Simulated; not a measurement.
# Ag wire along [110], 4 atoms a period: bands by functional and under strain

Wanted: the relaxed geometry and the bands of the Ag wire along [110], 4 atoms a period.

Calculated with an electronic-structure code; DFT PBE, plane waves, PAW; relaxation of a wire's period, in the first sound run; inputs show where later runs differ.

## (1) The starting structure

The cell holds 4 atoms: 4 Ag. Cell: a = 10.950 Å, b = 9.734 Å, c = 2.934 Å, α = 90.0°, β = 90.0°, γ = 90.0°. Vacuum lies along a and b. The structure's axis is c.

## (2) The relaxed wire

Band widths follow the bond lengths, so the wire is relaxed first. The atoms and the third cell vector are free; the box across stays fixed as vacuum. A Fermi-Dirac smearing is set since the result may be a metal. The pressure printed is a third of the stress's trace over the whole box, vacuum included; only the stress along the axis is relaxed.

input.yaml reads:

```yaml
crystal:
  lattice:
    - [10.95, 0.0, 0.0]
    - [0.0, 9.734, 0.0]
    - [0.0, 0.0, 2.9344931419]
  atoms:
    - { symbol: Ag, position: [0.310502283, 0.500025331, 0.0] }
    - { symbol: Ag, position: [0.689497717, 0.500025331, 0.0] }
    - { symbol: Ag, position: [0.5, 0.349291144, 0.5] }
    - { symbol: Ag, position: [0.5, 0.650759517, 0.5] }
kpoints:
  mp_grid: { grid: [1, 1, 28] }
scf:
  occupations: { method: fermi_dirac, width: 0.05 }
hamiltonian:
  xc: pbe
relax:
  cell: { fix: [a, b, alpha, beta, gamma] }
  max_steps: 60
```

The run is started by

```
> dft run input.yaml --threads 8 --pin off --max-ram 16384MiB --backend cpu --events-out ev --progress --plain --runs-dir out
```

Numbers of over 12 decimals in the logs are rounded to 6 here.

Log:

```text
Engine: dft, aarch64-unknown-linux-gnu
Pseudopotentials: kind: paw
Pseudopotential: Ag, paw, valence charge 19, recommended cutoff 420 eV (normal), Ag.paw
Functional definition: PBE
  parameter kappa = 0.804
  parameter beta = 0.066725
  exchange = pbe_x(kappa = kappa, mu = beta*pi^2/3)
  correlation = pbe_c(beta = beta)
Crystal: 4 atoms, lattice volume = 312.780 Å³
Basis set: ecut = 420 eV, 6097 PW (Γ), exchange–correlation on 150×144×40 points (8 copies of the dense FFT grid, shifted against one another)
Bands: 46, of which v1, the nominal top of the filled ones, is band 38 counted from 1 (37 counted from 0)
Symmetry: 8 space group operations
Space group: Pmmm (ITA 47), of the structure as read, at distance tolerance 6.8e-5 Å
k-points: 15 of 28
Non-local potential: Ag, projectors of the file, l = 0: 3, l = 1: 2, l = 2: 2, l = 3: 1
PAW form: soft (Blöchl's): semilocal exchange-correlation on the pseudo side does not see the compensation charge
PAW one-centre angular grid: Ag, 590 points (default); XC on 64 Gauss nodes
Initial density: superposition of atomic densities (neutral atoms: chi_scale 0, normalization atom), corrected by the library's trained network
Initial wavefunctions: pseudopotential atomic-orbital guess
Functional: x = pbe(κ = 0.804, μ = 0.219515), c = pbe(β = 0.066725)
SCF iter   1: F=—  HF=-30359.310887 eV  |F-HF|=—  |Δ(HF+E_count)|=         —  Δρ=1.14e-3  dr2=1.00e-2  ethr=1.77e-3  ⟨swp⟩=7.1  Hψ=2812  notcnv=0  defer=7
preconditioner: auto → LDOS  [insulator: Δε(μ)=0.209 eV  Ē_g=7.326 eV  σ=0.050 eV  W_gap=0.61  n_scr=42 (ndim 8)  ℏωp=13.9 eV  f_vac=0.653  D(μ)=1.16/eV (n_scr^D=4)  ε∞_Penn≈4.6  β→1.0]
SCF iter   2: F=—  HF=-30359.315313 eV  |F-HF|=—  |Δ(HF+E_count)|=   4.43e-3  Δρ=1.29e-3  dr2=8.31e-3  ethr=1.32e-5  ⟨swp⟩=2.5  Hψ=1544  notcnv=0  defer=30
SCF iter   3: F=—  HF=-30359.313452 eV  |F-HF|=—  |Δ(HF+E_count)|=   1.86e-3  Δρ=5.77e-4  dr2=1.25e-3  ethr=1.09e-5  ⟨swp⟩=2.0  Hψ=1044  notcnv=0  defer=30
SCF iter   4: F=—  HF=-30359.313223 eV  |F-HF|=—  |Δ(HF+E_count)|=   2.30e-4  Δρ=9.78e-5  dr2=7.76e-5  ethr=1.65e-6  ⟨swp⟩=2.0  Hψ=988  notcnv=0  defer=30
SCF iter   5: F=—  HF=-30359.313100 eV  |F-HF|=—  |Δ(HF+E_count)|=   1.23e-4  Δρ=5.22e-5  dr2=8.48e-6  ethr=1.02e-7  ⟨swp⟩=2.0  Hψ=994  notcnv=0  defer=30
SCF iter   6: F=—  HF=-30359.313099 eV  |F-HF|=—  |Δ(HF+E_count)|=   1.05e-6  Δρ=1.02e-5  dr2=5.03e-7  ethr=1.12e-8  ⟨swp⟩=2.0  Hψ=1037  notcnv=0  defer=30
SCF iter   7: F=-30359.313099 eV  HF=-30359.313099 eV  |F-HF|=4.20e-8  |Δ(HF+E_count)|=   2.58e-7  Δρ=3.00e-6  dr2=2.80e-8  ethr=1.32e-10  ⟨swp⟩=5.0  Hψ=2424  notcnv=0
SCF 1 converged in 7 iterations: F = -30359.313099 eV  dr2 = 2.80e-8
  greatest PAW one-centre occupation: 1.000 electrons in one spin orbital (limit 2), on the Ag atom at site 3 (counted from 0), in its partial waves of l = 0
relax step   1: F+E_penalty+E_count = -30359.31309897 eV  Δ(F+E_penalty+E_count) = +0.000e0 eV  max|allowed force component| = 5.037e-1 eV/Å  Δτ_max = 0.0000 Å  P = -1.069 GPa  Ω = 312.780 Å³  fix = [a, b, alpha, beta, gamma]  reactions: a -0.946, b -0.269 GPa  (7 SCF iters, dr2 threshold 1.00e-7 eV, accepted)
Crystal: 4 atoms, lattice volume = 301.960 Å³
Basis set: ecut = 420 eV, 5881 PW (Γ), exchange–correlation on 150×144×40 points (8 copies of the dense FFT grid, shifted against one another)
Initial density: handed on by an earlier stage of this run
Initial wavefunctions: those handed on with the density
iter 1 solved again at ethr=6.26e-5 eV; its pass at ethr=3.10e-3 eV (dr2=4.75e-2 eV) is discarded
SCF iter   1: F=—  HF=-30359.459815 eV  |F-HF|=—  |Δ(HF+E_count)|=         —  Δρ=3.84e-3  dr2=4.83e-2  ethr=6.26e-5  ⟨swp⟩=2.5  Hψ=3459  notcnv=0
preconditioner: auto → LDOS  [insulator: Δε(μ)=0.292 eV  Ē_g=7.578 eV  σ=0.050 eV  W_gap=0.61  n_scr=40 (ndim 8)  ℏωp=14.2 eV  f_vac=0.664  D(μ)=1.02/eV (n_scr^D=4)  ε∞_Penn≈4.5  β→1.0]
SCF iter   2: F=—  HF=-30359.472026 eV  |F-HF|=—  |Δ(HF+E_count)|=   1.22e-2  Δρ=5.55e-3  dr2=8.34e-2  ethr=6.26e-5  ⟨swp⟩=2.9  Hψ=1418  notcnv=0
SCF iter   3: F=—  HF=-30359.447646 eV  |F-HF|=—  |Δ(HF+E_count)|=   2.44e-2  Δρ=9.46e-4  dr2=2.26e-3  ethr=6.26e-5  ⟨swp⟩=2.1  Hψ=1295  notcnv=0  defer=21
SCF iter   4: F=—  HF=-30359.447111 eV  |F-HF|=—  |Δ(HF+E_count)|=   5.36e-4  Δρ=1.75e-4  dr2=8.70e-5  ethr=2.97e-6  ⟨swp⟩=2.1  Hψ=1089  notcnv=0  defer=22
SCF iter   5: F=—  HF=-30359.447036 eV  |F-HF|=—  |Δ(HF+E_count)|=   7.41e-5  Δρ=3.68e-5  dr2=2.96e-6  ethr=1.14e-7  ⟨swp⟩=2.1  Hψ=1243  notcnv=0  defer=22
SCF iter   6: F=—  HF=-30359.447038 eV  |F-HF|=—  |Δ(HF+E_count)|=   1.48e-6  Δρ=1.76e-5  dr2=1.15e-6  ethr=5.26e-10  ⟨swp⟩=5.0  Hψ=2553  notcnv=0
SCF iter   7: F=-30359.447038 eV  HF=-30359.447038 eV  |F-HF|=6.82e-9  |Δ(HF+E_count)|=   1.88e-7  Δρ=4.35e-6  dr2=3.35e-8  ethr=5.26e-10  ⟨swp⟩=3.0  Hψ=2529  notcnv=0
SCF 2 converged in 7 iterations: F = -30359.447038 eV  dr2 = 3.35e-8
relax step   2: F+E_penalty+E_count = -30359.44703776 eV  Δ(F+E_penalty+E_count) = -1.339e-1 eV  max|allowed force component| = 2.798e-1 eV/Å  Δτ_max = 0.1534 Å  P = +0.331 GPa  Ω = 301.960 Å³  energy of the carried Pulay correction = +1.118e-3 eV  fix = [a, b, alpha, beta, gamma]  reactions: a +0.495, b +0.595 GPa  (7 SCF iters, dr2 threshold 4.00e-7 eV, accepted)
Crystal: 4 atoms, lattice volume = 299.795 Å³
Basis set: ecut = 420 eV, 5857 PW (Γ), exchange–correlation on 150×144×40 points (8 copies of the dense FFT grid, shifted against one another)
iter 1 solved again at ethr=5.57e-6 eV; its pass at ethr=3.10e-3 eV (dr2=4.23e-3 eV) is discarded
SCF iter   1: F=—  HF=-30359.468792 eV  |F-HF|=—  |Δ(HF+E_count)|=         —  Δρ=1.20e-3  dr2=4.39e-3  ethr=5.57e-6  ⟨swp⟩=2.0  Hψ=3422  notcnv=0
preconditioner: auto → LDOS  [insulator: Δε(μ)=0.225 eV  Ē_g=7.619 eV  σ=0.050 eV  W_gap=0.51  n_scr=40 (ndim 8)  ℏωp=14.2 eV  f_vac=0.659  D(μ)=0.85/eV (n_scr^D=4)  ε∞_Penn≈4.5  β→1.0]
SCF iter   2: F=—  HF=-30359.469780 eV  |F-HF|=—  |Δ(HF+E_count)|=   9.87e-4  Δρ=1.40e-3  dr2=7.38e-3  ethr=5.57e-6  ⟨swp⟩=2.0  Hψ=1348  notcnv=0
SCF iter   3: F=—  HF=-30359.467697 eV  |F-HF|=—  |Δ(HF+E_count)|=   2.08e-3  Δρ=1.87e-4  dr2=8.75e-5  ethr=5.57e-6  ⟨swp⟩=2.1  Hψ=1134  notcnv=0
SCF iter   4: F=—  HF=-30359.467637 eV  |F-HF|=—  |Δ(HF+E_count)|=   6.01e-5  Δρ=7.63e-5  dr2=1.72e-5  ethr=1.15e-7  ⟨swp⟩=2.0  Hψ=1020  notcnv=0
SCF iter   5: F=-30359.467636 eV  HF=-30359.467636 eV  |F-HF|=1.34e-7  |Δ(HF+E_count)|=   1.11e-6  Δρ=9.45e-6  dr2=2.76e-7  ethr=5.26e-10  ⟨swp⟩=3.7  Hψ=2905  notcnv=0
SCF 3 converged in 5 iterations: F = -30359.467636 eV  dr2 = 2.76e-7
relax step   3: F+E_penalty+E_count = -30359.46763621 eV  Δ(F+E_penalty+E_count) = -2.060e-2 eV  max|allowed force component| = 1.987e-2 eV/Å  Δτ_max = 0.0617 Å  P = +0.056 GPa  Ω = 299.795 Å³  energy of the carried Pulay correction = +1.349e-3 eV  fix = [a, b, alpha, beta, gamma]  reactions: a +0.071, b +0.203 GPa  (5 SCF iters, dr2 threshold 4.00e-7 eV, accepted)
[...]
relax step   4: F+E_penalty+E_count = -30359.46863637 eV  Δ(F+E_penalty+E_count) = -1.000e-3 eV  max|allowed force component| = 9.038e-3 eV/Å  Δτ_max = 0.0191 Å  P = +0.107 GPa  Ω = 298.813 Å³  energy of the carried Pulay correction = +1.455e-3 eV  fix = [a, b, alpha, beta, gamma]  reactions: a +0.094, b +0.189 GPa  (7 SCF iters, dr2 threshold 2.84e-8 eV, accepted)
Initial wavefunctions: pseudopotential atomic-orbital guess (no wavefunctions were taken with the density)
iter 1 solved again at ethr=4.58e-7 eV; its pass at ethr=3.10e-3 eV (dr2=3.48e-4 eV) is discarded
SCF iter   1: F=—  HF=-30359.467043 eV  |F-HF|=—  |Δ(HF+E_count)|=         —  Δρ=8.15e-5  dr2=3.13e-6  ethr=4.58e-7  ⟨swp⟩=3.1  Hψ=4637  notcnv=0
preconditioner: auto → LDOS  [insulator: Δε(μ)=0.232 eV  Ē_g=7.644 eV  σ=0.050 eV  W_gap=0.51  n_scr=40 (ndim 8)  ℏωp=14.2 eV  f_vac=0.659  D(μ)=0.85/eV (n_scr^D=4)  ε∞_Penn≈4.5  β→1.0]
SCF iter   2: F=—  HF=-30359.467000 eV  |F-HF|=—  |Δ(HF+E_count)|=   4.31e-5  Δρ=3.85e-5  dr2=3.16e-6  ethr=4.12e-9  ⟨swp⟩=2.1  Hψ=1263  notcnv=0
SCF iter   3: F=—  HF=-30359.466999 eV  |F-HF|=—  |Δ(HF+E_count)|=   7.56e-7  Δρ=1.93e-5  dr2=9.29e-7  ethr=4.12e-9  ⟨swp⟩=2.0  Hψ=1260  notcnv=0
SCF iter   4: F=—  HF=-30359.466999 eV  |F-HF|=—  |Δ(HF+E_count)|=   2.26e-7  Δρ=5.72e-6  dr2=7.96e-8  ethr=1.22e-9  ⟨swp⟩=2.0  Hψ=992  notcnv=0
SCF iter   5: F=—  HF=-30359.466999 eV  |F-HF|=—  |Δ(HF+E_count)|=   2.00e-8  Δρ=1.22e-6  dr2=3.85e-9  ethr=1.05e-10  ⟨swp⟩=2.0  Hψ=1019  notcnv=0
SCF iter   6: F=—  HF=-30359.466999 eV  |F-HF|=—  |Δ(HF+E_count)|=   1.11e-9  Δρ=2.01e-7  dr2=1.02e-10  ethr=5.07e-12  ⟨swp⟩=2.0  Hψ=1233  notcnv=0
SCF iter   7: F=-30359.466999 eV  HF=-30359.466999 eV  |F-HF|=1.46e-11  |Δ(HF+E_count)|=  1.82e-11  Δρ=2.85e-8  dr2=1.37e-12  ethr=1.00e-12  ⟨swp⟩=5.0  Hψ=2445  notcnv=0
SCF 5 converged in 7 iterations: F = -30359.466999 eV  dr2 = 1.37e-12
relax step   5: F+E_penalty+E_count = -30359.46699922 eV  Δ(F+E_penalty+E_count) = +1.637e-3 eV  max|allowed force component| = 9.092e-3 eV/Å  Δτ_max = 0.0000 Å  P = +0.108 GPa  Ω = 298.813 Å³  fix = [a, b, alpha, beta, gamma]  reactions: a +0.096, b +0.190 GPa  stress off target by 3.99e-2 GPa on what of the cell is left free  SCF on the basis re-selected at this cell (its energy is not comparable with the rows above)  (7 SCF iters)
basis re-selected at this cell: Δ(F+E_penalty+E_count) = +1.637e-3 eV, ΔP = +0.001 GPa vs the last step (what re-selecting the basis moved, of the pressure what is left beyond the Pulay correction that the steps carried, after the strain that the cell walked since its last selection, with what the two solves' SCF thresholds leave and, on support functions, any second-order correction that the steps lacked; it is no m [...]
SCF converged after 7 iterations
Free energy (F): -30359.466999 eV
Harris-Foulkes:  -30359.466999 eV  (|F-HF|=1.46e-11)
Internal energy: -30359.460331 eV  (E = F + TS)
E sigma→0 (E₀):  -30359.463665 eV
Entropy (-TS):   -0.006669 eV (-1.667 meV/atom)
Fermi energy:    0.687987 eV
--- Per-component energies (eV) ---
  E_band       = -2163.032512
  E_kinetic    = 2110.944142
  E_local      = -34912.986335  (includes V_loc(G=0)·N_el)
  E_nonlocal   = 323.360238
  E_hartree    = 16451.712794
  E_xc         = -735.242650
  E_vxc        = -933.375802  (∫ρ·V_xc dr)
  E_paw        = -15612.687310  (= ΣΔE_a)
  E_vpaw       = -1654.401616  (= ΣTr[D̂ρ^β])
  E_aug_tail   = 0.001236  (compensation charges beyond the density's cutoff)
  E_ewald      = 2015.437552
  E_smearing   = -0.006669  (= −TS)
  E_closure    = -0.000000  (closes the sum)
  Σ components = -30359.466999   (vs F -30359.466999, Δ=0.00e0)
--- Forces (eV/Å), atoms counted from 1 ---
  atom   1  Ag    -0.00142121    -0.00000000     0.00000000
  atom   2  Ag     0.00142121     0.00000000    -0.00000000
  atom   3  Ag     0.00000000    -0.00909214     0.00000000
  atom   4  Ag     0.00000000     0.00909214    -0.00000000
  max |Σ_I F_I| component: 4.34e-19 eV/Å
--- Stress (GPa, compression-positive) ---
        0.095580       0.000000      -0.000000
        0.000000       0.189815       0.000000
       -0.000000       0.000000       0.039943
  P = ⅓ Tr σ = 0.1084 GPa (1.084 kbar)
--- Relaxed structure (4 steps of the walk, 4 accepted, 1 SCFs on fresh bases) ---
  F+E_penalty+E_count = -30359.46699922 eV   max|allowed force component| = 9.092e-3 eV/Å   (the final SCF, on the basis selected at the relaxed cell)
  cell:  # Å, volume = 298.8134 Å³
    - [10.95, 0.0, 0.0]
    - [0.0, 9.734, 0.0]
    - [0.0, 0.0, 2.803462]
  atoms:
    - { symbol: Ag, position: [0.325325, 0.500025, 0.0] }
    - { symbol: Ag, position: [0.674675, 0.500025, 0.0] }
    - { symbol: Ag, position: [0.5, 0.340590, 0.500000] }
    - { symbol: Ag, position: [0.5, 0.659461, 0.500000] }
```

Wall time 7 s (8 threads of Arm Neoverse V2, shared host); peak memory 0.91 GiB.

Step by step:

```csv
step,energy less that of the first step (eV),largest force component (eV/Å),pressure (GPa),volume (Å³)
1,0.0000,0.5037,-1.07,312.78
2,-0.1339,0.2798,0.33,301.96
3,-0.1545,0.0199,0.06,299.80
4,-0.1555,0.0090,0.11,298.81
5*,-0.1539,0.0091,0.11,298.81
```

Relaxation steps marked * repeat the geometry before them on a plane-wave basis chosen anew for their cell, so energy and pressure can jump there.

Forces are held to the 8 operations that the run works with; a distortion that breaks them can't arise in this run.

```csv
cell as run,before,after,change
c (Å),2.934,2.803,-4.5 %
```

The atoms that moved most (Å, along periodic axes as changes of fractional coordinates times the final cell, across vacuum about the mean position):

```csv
atom,dx,dy,dz,length
Ag1,0.162,0.000,0.000,0.162
Ag2,-0.162,0.000,0.000,0.162
Ag4,0.000,0.085,0.000,0.085
Ag3,0.000,-0.085,0.000,0.085
```

The relaxed structure:

```xyz
4
Lattice="10.9500 0.0000 0.0000 0.0000 9.7340 0.0000 0.0000 0.0000 2.8035" Properties=species:S:1:pos:R:3
Ag    3.5623    4.8672    0.0000
Ag    7.3877    4.8672    0.0000
Ag    5.4750    3.3153    1.4017
Ag    5.4750    6.4192    1.4017
```

This step gave:

```yaml
energy_at_zero_smearing: -30359.4637 eV
cell_length_along_the_wire: 2.803 Å
```

The cell's length comes to 2.803 Å with spin left out.

(Part 1 of 3 ends here.)

[Logs are printed without paths, hosts, clocks, repeated set-up lines and the standing remarks that a program may print on its own settings, such as how far it seeks lower states.]

[Hosts, paths, dates, database ids (printed as entryN), source tags and the programs' standing remarks are cut or masked in the printed files.]
